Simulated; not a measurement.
# Gate voltage at the highest density: In2Se2 monolayer

A layer charged from two gates alike needs a voltage that grows with the carrier density; the slope is e over the total capacitance.

Set-up. Plane waves with PAW datasets (the program's set soft_2), PBE-D3(BJ); isolated slab, charged sheets 4 Å from the outer atoms behind model barriers, atoms held, Fermi-Dirac smearing of 0.02585 eV. The voltage is that of the gates (their mean) against the layer's Fermi level, from the uncharged case, which has a gap of 1.65 eV.

| run | added electrons (10¹³ per cm²) | gate voltage (V) |
| --- | --- | --- |
| run 1 | −1.00 | −1.08 |
| run 2 | −2.00 | −1.36 |
| run 3 | −4.00 | −1.91 |
| run 4 | −7.00 | −2.72 |
| run 5 | −11.00 | ? |

**Question.** What value belongs in the row marked “?”, and how far can the other rows tell?

A least-squares line through the 4 rows shown has slope 0.2731 and intercept −0.8116; no row lies more than 0.01 V off it. The capacitance is 1.602/0.2731 = 5.87 µF/cm², against 4.43 µF/cm² for plates 4 Å apart in vacuum on both sides; it is the larger, as where the added charge has its centre outside the outer atoms (not examined here). The intercept is mostly the shift of the Fermi level from inside the gap to the band edge. At −11.00 it gives 0.2731 × (−11.00) + (−0.8116) = −3.82 V, beyond the rows fitted. Rounding and scatter of the rows alone allow about ±0.015 V there.

The run itself gives −3.81 V: a miss of +0.01 V, or 0.3 % of the value. The line holds within the rounding of the rows.

Caveats: The gates are model sheets, not atoms, and low densities sample few k-points.

Measured cost of this study's runs, whether or not they are used above (PBE-D3(BJ), InSe, 4 atoms, cutoff 420 eV), all on 8 threads of Arm Neoverse V2, shared host:

| run | charge | k-mesh | wall time |
| --- | --- | --- | --- |
| cell relaxation | 0 | 12×12×1 | 27 s |
| SCF, bands and DOS | 0 | 42×42×1 | 52 s |
| SCF | +0.014042 | 42×42×1 | 51 s |
| SCF | +0.028086 | 42×42×1 | 51 s |
| SCF | +0.056172 | 42×42×1 | 56 s |
| SCF | +0.0983 | 42×42×1 | 56 s |
| SCF | +0.154472 | 42×42×1 | 59 s |
| SCF, bands and DOS | -0.028086 | 42×42×1 | 57 s |
| SCF, bands and DOS | -0.084258 | 42×42×1 | 56 s |
| relaxation of atoms | -0.084258 | 18×18×1 | 36 s |
| relaxation of atoms | -0.028086 | 18×18×1 | 38 s |
